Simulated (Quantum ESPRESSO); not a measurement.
# 1T-CdI2, 1 layer: a series in biaxial strain, part 4 of 7

What law, if any, do the results for 1T-CdI2, 1 layer follow against biaxial strain?

Quantum ESPRESSO 7.5; plane-wave DFT, PBE, GBRV ultrasoft pseudopotentials.

So far. Step 2 (Variable-cell relaxation of the reference):  The last row is no step: it is a fresh SCF in the final cell with a new plane-wave basis, +1 meV from the row before. Step 3 (Relaxing the ions, -4 %): The relaxation lowers the energy by 10 meV an atom.

## 6. Band structure, -4 %

Bands along a path place the edges.

m0.bands.in reads:

```
&control
  prefix = 'm0.bands'
  outdir = './out'
  pseudo_dir = './pseudo'
  calculation = 'bands'
/
&system
  ibrav = 0
  nat = 3
  ntyp = 2
  ecutwfc = 40
  ecutrho = 200
  occupations = 'smearing'
  smearing = 'fd'
  degauss = 0.002
  nbnd = 19
/
&electrons
  conv_thr = 1e-07
  mixing_beta = 0.4
  electron_maxstep = 120
  mixing_mode = 'plain'
/
ATOMIC_SPECIES
  I   126.9045  i_pbe_v1.uspp.F.UPF
  Cd  112.4140  cd_pbe_v1.uspp.F.UPF
CELL_PARAMETERS angstrom
  4.14289302432000 0.00000000000000 0.00000000000000
  -2.07144651264000 3.58785060480000 0.00000000000000
  0.00000000000000 0.00000000000000 17.42293265800000
ATOMIC_POSITIONS crystal
  I   0.666666666700 0.333333333300 0.396468645400
  Cd  0.000000000000 0.000000000000 0.500000000000
  I   0.333333333300 0.666666666700 0.603531354600
K_POINTS crystal_b
4
  0.0000000000 0.0000000000 0.0000000000 12
  0.5000000000 0.0000000000 0.0000000000 12
  0.3333333333 0.3333333333 0.0000000000 12
  0.0000000000 0.0000000000 0.0000000000 1
```

The run is started by

```console
> cp -r out/m0.scf.save out/m0.bands.save
> cp out/m0.scf.xml out/m0.bands.xml
> OMP_NUM_THREADS=1 mpirun -n 4 pw.x -nk 4 -in m0.bands.in > m0.bands.out
```

What it wrote:

```text
[banner, memory and clock lines left out]
Program PWSCF v.7.5 starts

          URL

     Atomic positions and unit cell read from directory:
     ./out/m0.bands.save/

     Message from routine setup:
     using ibrav=0 with symmetry is DISCOURAGED, use correct ibrav instead

     G-vector sticks info

     bravais-lattice index     =            0
     lattice parameter (alat)  =       7.8289  a.u.
     unit-cell volume          =    1747.6559 (a.u.)^3
     number of atoms/cell      =            3
     number of atomic types    =            2
     number of electrons       =        26.00
     number of Kohn-Sham states=           19
     kinetic-energy cutoff     =      40.0000  Ry
     charge density cutoff     =     200.0000  Ry
     Exchange-correlation= SLA  PW   PBE  PBE
                           (   1   4   3   4   0   0   0)

     celldm(1)=   7.828933  celldm(2)=   0.000000  celldm(3)=   0.000000
     celldm(4)=   0.000000  celldm(5)=   0.000000  celldm(6)=   0.000000

     crystal axes: (cart. coord. in units of alat)
               a(1) = (   1.000000   0.000000   0.000000 )
               a(2) = (  -0.500000   0.866025   0.000000 )
               a(3) = (   0.000000   0.000000   4.205499 )

     reciprocal axes: (cart. coord. in units 2 pi/alat)
               b(1) = (  1.000000  0.577350 -0.000000 )
               b(2) = (  0.000000  1.154701  0.000000 )
               b(3) = (  0.000000 -0.000000  0.237784 )

     PseudoPot. # 1 for I  read from file:
     ./pseudo/i_pbe_v1.uspp.F.UPF
     Pseudo is Ultrasoft + core correction, Zval =  7.0
     Generated by new atomic code, or converted to UPF format
     Using radial grid of  893 points,  6 beta functions with:
                l(1) =   0
                l(2) =   0
                l(3) =   1
                l(4) =   1
                l(5) =   2
                l(6) =   2
     Q(r) pseudized with  8 coefficients,  rinner =    1.500   1.500   1.500
                                                       1.500   1.500

     PseudoPot. # 2 for Cd read from file:
     ./pseudo/cd_pbe_v1.uspp.F.UPF
     Pseudo is Ultrasoft + core correction, Zval = 12.0
     Generated by new atomic code, or converted to UPF format
     Using radial grid of  889 points,  6 beta functions with:
                l(1) =   0
                l(2) =   0
                l(3) =   1
                l(4) =   1
                l(5) =   2
                l(6) =   2
     Q(r) pseudized with  6 coefficients,  rinner =    1.000   1.000   1.000
                                                       1.000   1.000

     atomic species   valence    mass     pseudopotential
     I                 7.00   126.90450     I ( 1.00)
     Cd               12.00   112.41400     Cd( 1.00)

     12 Sym. Ops., with inversion, found

   Cartesian axes

     site n.     atom                  positions (alat units)
         1        I      tau(   1) = (   0.5000000   0.2886751   1.6673485  )
         2        Cd     tau(   2) = (   0.0000000   0.0000000   2.1027495  )
         3        I      tau(   3) = (  -0.0000000   0.5773503   2.5381505  )

     number of k points=    37  Fermi-Dirac smearing, width (Ry)=  0.0020
                       cart. coord. in units 2pi/alat
        k(    1) = (   0.0000000   0.0000000   0.0000000), wk =   0.0540541
        k(    2) = (   0.0416667   0.0240563   0.0000000), wk =   0.0540541
        k(    3) = (   0.0833333   0.0481125   0.0000000), wk =   0.0540541
        k(    4) = (   0.1250000   0.0721688   0.0000000), wk =   0.0540541
        k(    5) = (   0.1666667   0.0962250   0.0000000), wk =   0.0540541
        k(    6) = (   0.2083333   0.1202813   0.0000000), wk =   0.0540541
        k(    7) = (   0.2500000   0.1443376   0.0000000), wk =   0.0540541
        k(    8) = (   0.2916667   0.1683938   0.0000000), wk =   0.0540541
        k(    9) = (   0.3333333   0.1924501   0.0000000), wk =   0.0540541
        k(   10) = (   0.3750000   0.2165064   0.0000000), wk =   0.0540541
        k(   11) = (   0.4166667   0.2405626   0.0000000), wk =   0.0540541
        k(   12) = (   0.4583333   0.2646189   0.0000000), wk =   0.0540541
        k(   13) = (   0.5000000   0.2886751   0.0000000), wk =   0.0540541
        k(   14) = (   0.4861111   0.3127314   0.0000000), wk =   0.0540541
        k(   15) = (   0.4722222   0.3367877   0.0000000), wk =   0.0540541
        k(   16) = (   0.4583333   0.3608439   0.0000000), wk =   0.0540541
        k(   17) = (   0.4444444   0.3849002   0.0000000), wk =   0.0540541
        k(   18) = (   0.4305556   0.4089564   0.0000000), wk =   0.0540541
        k(   19) = (   0.4166667   0.4330127   0.0000000), wk =   0.0540541
        k(   20) = (   0.4027778   0.4570690   0.0000000), wk =   0.0540541
        k(   21) = (   0.3888889   0.4811252   0.0000000), wk =   0.0540541
        k(   22) = (   0.3750000   0.5051815   0.0000000), wk =   0.0540541
        k(   23) = (   0.3611111   0.5292377   0.0000000), wk =   0.0540541
        k(   24) = (   0.3472222   0.5532940   0.0000000), wk =   0.0540541
        k(   25) = (   0.3333333   0.5773503   0.0000000), wk =   0.0540541
        k(   26) = (   0.3055556   0.5292377   0.0000000), wk =   0.0540541
        k(   27) = (   0.2777778   0.4811252   0.0000000), wk =   0.0540541
        k(   28) = (   0.2500000   0.4330127   0.0000000), wk =   0.0540541
        k(   29) = (   0.2222222   0.3849002   0.0000000), wk =   0.0540541
        k(   30) = (   0.1944444   0.3367877   0.0000000), wk =   0.0540541
        k(   31) = (   0.1666667   0.2886751   0.0000000), wk =   0.0540541
        k(   32) = (   0.1388889   0.2405626   0.0000000), wk =   0.0540541
        k(   33) = (   0.1111111   0.1924501   0.0000000), wk =   0.0540541
        k(   34) = (   0.0833333   0.1443376   0.0000000), wk =   0.0540541
        k(   35) = (   0.0555556   0.0962250   0.0000000), wk =   0.0540541
        k(   36) = (   0.0277778   0.0481125   0.0000000), wk =   0.0540541
        k(   37) = (   0.0000000   0.0000000   0.0000000), wk =   0.0540541

     Dense  grid:    83603 G-vectors     FFT dimensions: (  36,  36, 150)

     Smooth grid:    59809 G-vectors     FFT dimensions: (  32,  32, 135)

     Check: negative core charge=   -0.000002

     The potential is recalculated from file :
     ./out/m0.bands.save/charge-density

     negative rho (up, down):  2.248E-02 0.000E+00
     Starting wfcs are   17 randomized atomic wfcs +    2 random wfcs

     Band Structure Calculation
     Davidson diagonalization with overlap

     ethr =  3.85E-10,  avg # of iterations = 58.9

     End of band structure calculation

          k = 0.0000 0.0000 0.0000 (  7453 PWs)   bands (ev):

[...]
3.9824   4.2537   4.8594

          k = 0.1667 0.0962 0.0000 (  7433 PWs)   bands (ev):

   -13.8435 -13.4866  -9.4709  -9.4514  -9.3599  -9.3126  -9.3021  -5.4288
    -3.1418  -2.9475  -2.6249  -2.4216  -1.8822   1.4908   3.2840   3.8536
     4.0654   4.3678   4.9784

          k = 0.2083 0.1203 0.0000 (  7444 PWs)   bands (ev):

   -13.7730 -13.4593  -9.4635  -9.4344  -9.3425  -9.3127  -9.2967  -5.4138
    -3.4964  -3.0391  -2.7824  -2.5547  -1.9246   1.4787   3.2104   4.0721
     4.1542   4.6128   5.0720

          k = 0.2500 0.1443 0.0000 (  7460 PWs)   bands (ev):

   -13.6947 -13.4298  -9.4578  -9.4204  -9.3251  -9.3048  -9.2884  -5.4188
    -3.8412  -3.2754  -2.7457  -2.6889  -1.9713   1.3435   3.1854   4.2009
     4.2637   4.8757   5.1202

          k = 0.2917 0.1684 0.0000 (  7464 PWs)   bands (ev):

   -13.6135 -13.3998  -9.4544  -9.4124  -9.3184  -9.2777  -9.2776  -5.4550
    -4.1543  -3.4760  -2.8159  -2.6823  -2.0181   1.1362   3.1796   4.1924
     4.4584   5.0533   5.1229

          k = 0.3333 0.1925 0.0000 (  7486 PWs)   bands (ev):

   -13.5350 -13.3713  -9.4531  -9.4100  -9.3150  -9.2653  -9.2418  -5.5242
    -4.4274  -3.6015  -2.9290  -2.6246  -2.0615   0.9122   3.1610   4.1320
     4.6913   4.8424   5.0943

          k = 0.3750 0.2165 0.0000 (  7482 PWs)   bands (ev):

   -13.4658 -13.3458  -9.4532  -9.4114  -9.3123  -9.2533  -9.2050  -5.6128
    -4.6537  -3.6553  -3.0226  -2.5819  -2.0983   0.7097   3.1271   4.0618
     4.6174   4.9985   5.0527

          k = 0.4167 0.2406 0.0000 (  7486 PWs)   bands (ev):

   -13.4126 -13.3245  -9.4539  -9.4144  -9.3104  -9.2433  -9.1731  -5.6976
    -4.8249  -3.6612  -3.0925  -2.5569  -2.1262   0.5522   3.0901   4.0121
     4.4393   5.0132   5.3377

          k = 0.4583 0.2646 0.0000 (  7474 PWs)   bands (ev):

   -13.3800 -13.3092  -9.4546  -9.4170  -9.3093  -9.2367  -9.1514  -5.7574
    -4.9321  -3.6489  -3.1356  -2.5464  -2.1436   0.4535   3.0628   3.9928
     4.3102   4.9858   5.7201

          k = 0.5000 0.2887 0.0000 (  7490 PWs)   bands (ev):

   -13.3694 -13.3033  -9.4549  -9.4180  -9.3090  -9.2344  -9.1437  -5.7788
    -4.9687  -3.6419  -3.1502  -2.5440  -2.1495   0.4199   3.0528   3.9916
     4.2602   4.9760   6.1014

          k = 0.4861 0.3127 0.0000 (  7484 PWs)   bands (ev):

   -13.3681 -13.3029  -9.4536  -9.4170  -9.3088  -9.2351  -9.1448  -5.7760
    -4.9630  -3.6409  -3.1746  -2.5420  -2.1692   0.4376   3.0785   4.0049
     4.2774   4.9392   6.1079

          k = 0.4722 0.3368 0.0000 (  7472 PWs)   bands (ev):

   -13.3644 -13.3018  -9.4499  -9.4138  -9.3082  -9.2370  -9.1480  -5.7675
    -4.9462  -3.6384  -3.2441  -2.5373  -2.2258   0.4875   3.1514   4.0465
     4.3269   4.8436   6.1276

          k = 0.4583 0.3608 0.0000 (  7488 PWs)   bands (ev):

   -13.3584 -13.3000  -9.4438  -9.4087  -9.3072  -9.2402  -9.1534  -5.7538
    -4.9183  -3.6362  -3.3489  -2.5328  -2.3117   0.5614   3.2588   4.1215
     4.3939   4.7306   6.1601

          k = 0.4444 0.3849 0.0000 (  7490 PWs)   bands (ev):

   -13.3504 -13.2976  -9.4355  -9.4018  -9.3059  -9.2444  -9.1609  -5.7352
    -4.8796  -3.6377  -3.4778  -2.5306  -2.4161   0.6481   3.3822   4.2376
     4.4027   4.7003   6.2049

          k = 0.4306 0.4090 0.0000 (  7500 PWs)   bands (ev):

   -13.3407 -13.2947  -9.4250  -9.3936  -9.3042  -9.2495  -9.1704  -5.7126
    -4.8304  -3.6477  -3.6199  -2.5321  -2.5258   0.7362   3.5027   4.2986
     4.4002   4.8243   6.2611

          k = 0.4167 0.4330 0.0000 (  7508 PWs)   bands (ev):

   -13.3300 -13.2916  -9.4128  -9.3842  -9.3021  -9.2552  -9.1819  -5.6871
    -4.7713  -3.7655  -3.6729  -2.6262  -2.5380   0.8161   3.6082   4.1703
     4.6058   5.0234   6.3261

          k = 0.4028 0.4571 0.0000 (  7498 PWs)   bands (ev):

   -13.3187 -13.2885  -9.3991  -9.3743  -9.2997  -9.2611  -9.1951  -5.6601
    -4.7029  -3.9062  -3.7199  -2.7045  -2.5489   0.8813   3.6954   4.0549
     4.8388   5.2624   6.3909

          k = 0.3889 0.4811 0.0000 (  7504 PWs)   bands (ev):

   -13.3076 -13.2855  -9.3847  -9.3645  -9.2968  -9.2668  -9.2098  -5.6337
    -4.6258  -4.0343  -3.7911  -2.7522  -2.5655   0.9287   3.7649   3.9632
     5.0738   5.5242   6.3932

          k = 0.3750 0.5052 0.0000 (  7500 PWs)   bands (ev):

   -13.2974 -13.2830  -9.3706  -9.3556  -9.2932  -9.2714  -9.2256  -5.6102
    -4.5414  -4.1432  -3.8825  -2.7689  -2.5881   0.9584   3.8173   3.8987
     5.2769   5.7874   6.3403

          k = 0.3611 0.5292 0.0000 (  7510 PWs)   bands (ev):

   -13.2889 -13.2811  -9.3580  -9.3485  -9.2890  -9.2741  -9.2418  -5.5921
    -4.4519  -4.2275  -3.9842  -2.7599  -2.6171   0.9736   3.8512   3.8614
     5.4122   6.0176   6.3468

          k = 0.3472 0.5533 0.0000 (  7486 PWs)   bands (ev):

   -13.2830 -13.2801  -9.3488  -9.3443  -9.2842  -9.2734  -9.2572  -5.5811
    -4.3636  -4.2832  -4.0808  -2.7324  -2.6524   0.9788   3.8490   3.8648
     5.4701   6.1688   6.4280

          k = 0.3333 0.5774 0.0000 (  7500 PWs)   bands (ev):

   -13.2803 -13.2803  -9.3442  -9.3442  -9.2808  -9.2687  -9.2687  -5.5776
    -4.3086  -4.3086  -4.1328  -2.6932  -2.6932   0.9795   3.8574   3.8574
     5.4813   6.2162   6.5194

          k = 0.3056 0.5292 0.0000 (  7492 PWs)   bands (ev):

   -13.2877 -13.2847  -9.3585  -9.3460  -9.2926  -9.2629  -9.2525  -5.5859
    -4.4054  -4.2766  -3.9762  -2.7851  -2.5998   0.9855   3.7928   3.9175
     5.4669   6.0824   6.3515

          k = 0.2778 0.4811 0.0000 (  7476 PWs)   bands (ev):

   -13.3157 -13.2955  -9.3845  -9.3536  -9.3007  -9.2538  -9.2399  -5.5917
    -4.4883  -4.1671  -3.7430  -2.8708  -2.5101   1.0186   3.7076   3.9984
     5.4093   5.7643   6.1427

          k = 0.2500 0.4330 0.0000 (  7484 PWs)   bands (ev):

   -13.3658 -13.3132  -9.4095  -9.3617  -9.3067  -9.2506  -9.2395  -5.5740
    -4.4805  -4.0295  -3.5039  -2.9135  -2.4422   1.0879   3.6572   4.0500
     5.2830   5.4152   6.0096

          k = 0.2222 0.3849 0.0000 (  7466 PWs)   bands (ev):

   -13.4363 -13.3376  -9.4288  -9.3693  -9.3131  -9.2543  -9.2522  -5.5298
    -4.3722  -3.9049  -3.2780  -2.8724  -2.4025   1.1899   3.6715   4.0209
     5.1228   5.1258   5.7540

          k = 0.1944 0.3368 0.0000 (  7452 PWs)   bands (ev):

   -13.5223 -13.3676  -9.4421  -9.3779  -9.3205  -9.2732  -9.2641  -5.4729
    -4.1666  -3.7950  -3.0870  -2.7366  -2.3818   1.3138   3.7498   3.8943
     4.9004   4.9368   5.4679

          k = 0.1667 0.2887 0.0000 (  7438 PWs)   bands (ev):

   -13.6168 -13.4012  -9.4514  -9.3911  -9.3293  -9.2940  -9.2775  -5.4265
    -3.8748  -3.6566  -2.9598  -2.5399  -2.3539   1.4414   3.7177   3.8587
     4.6908   4.6942   5.2473

          k = 0.1389 0.2406 0.0000 (  7450 PWs)   bands (ev):

   -13.7122 -13.4363  -9.4592  -9.4116  -9.3404  -9.3069  -9.2905  -5.4075
    -3.5143  -3.4490  -2.9169  -2.3274  -2.2933   1.5397   3.5664   3.9284
     4.3988   4.4891   5.0990

          k = 0.1111 0.1925 0.0000 (  7436 PWs)   bands (ev):

   -13.8008 -13.4700  -9.4672  -9.4362  -9.3541  -9.3114  -9.2996  -5.4161
    -3.1653  -3.1101  -2.9384  -2.2082  -2.1332   1.5573   3.5068   3.8435
     4.1469   4.3099   5.0133

          k = 0.0833 0.1443 0.0000 (  7426 PWs)   bands (ev):

   -13.8765 -13.4997  -9.4757  -9.4592  -9.3685  -9.3112  -9.3042  -5.4405
    -2.9921  -2.8305  -2.6922  -2.1206  -1.9775   1.4571   3.5393   3.5514
     4.0193   4.2091   4.9150

          k = 0.0556 0.0962 0.0000 (  7427 PWs)   bands (ev):

   -13.9341 -13.5228  -9.4838  -9.4771  -9.3805  -9.3093  -9.3061  -5.4673
    -3.0423  -2.4914  -2.3329  -2.0290  -1.8714   1.2685   3.1745   3.6039
     3.9368   4.2725   4.7811

          k = 0.0278 0.0481 0.0000 (  7427 PWs)   bands (ev):

   -13.9701 -13.5375  -9.4897  -9.4881  -9.3882  -9.3075  -9.3067  -5.4869
    -3.0780  -2.2173  -2.1430  -1.8925  -1.8194   1.0820   2.8800   3.6001
     3.8827   4.4851   4.6741

          k = 0.0000 0.0000 0.0000 (  7453 PWs)   bands (ev):

   -13.9823 -13.5426  -9.4918  -9.4918  -9.3909  -9.3068  -9.3068  -5.4940
    -3.0907  -2.1035  -2.1035  -1.8103  -1.8103   1.0028   2.7651   3.5904
     3.8638   4.6352   4.6352

     XML data file, pseudopotentials, collected wavefunctions

                                        0.00s GPU  (     527 calls)
```

The job ended after 23 s (4 MPI ranks of Arm Neoverse V1, shared host; peak memory 0.35 GiB).

Band numbers count within the set of bands kept for display. Electronic bands along the path, in eV, zero at the highest filled level of the SCF mesh; v1 is the highest filled band, c1 the lowest empty one:

| point | v4 | v3 | v2 | v1 | c1 | c2 | c3 | c4 |
| --- | --- | --- | --- | --- | --- | --- | --- | --- |
| Γ | -0.29 | -0.29 | 0.00 | 0.00 | 2.81 | 4.58 | 5.40 | 5.67 |
| halfway | -1.47 | -0.94 | -0.88 | -0.16 | 3.15 | 5.00 | 6.01 | 6.07 |
| M | -1.83 | -1.34 | -0.73 | -0.34 | 2.23 | 4.86 | 5.80 | 6.07 |
| halfway | -1.96 | -1.86 | -0.82 | -0.73 | 2.63 | 5.42 | 5.98 | 6.42 |
| K | -2.50 | -2.32 | -0.88 | -0.88 | 2.79 | 5.67 | 5.67 | 7.29 |
| halfway | -1.85 | -1.15 | -0.73 | -0.54 | 3.25 | 5.53 | 5.67 | 6.50 |
| Γ | -0.29 | -0.29 | 0.00 | 0.00 | 2.81 | 4.58 | 5.40 | 5.67 |

Along this path the valence top lies at Γ and the conduction bottom at M.

[end of part 4 of 7]

[Logs are printed without paths, hosts, clocks, repeated set-up lines and the standing remarks that a program may print on its own settings, such as how far it seeks lower states.]

[Hosts, paths, dates, database ids (printed as entryN), source tags and the programs' standing remarks are cut or masked in the printed files.]

[Maps of the electrostatic potential energy from the unnamed code leave out the sawtooth potential of an applied field or a dipole correction, so their vacuum need not be flat; planar profiles and work functions include it.]
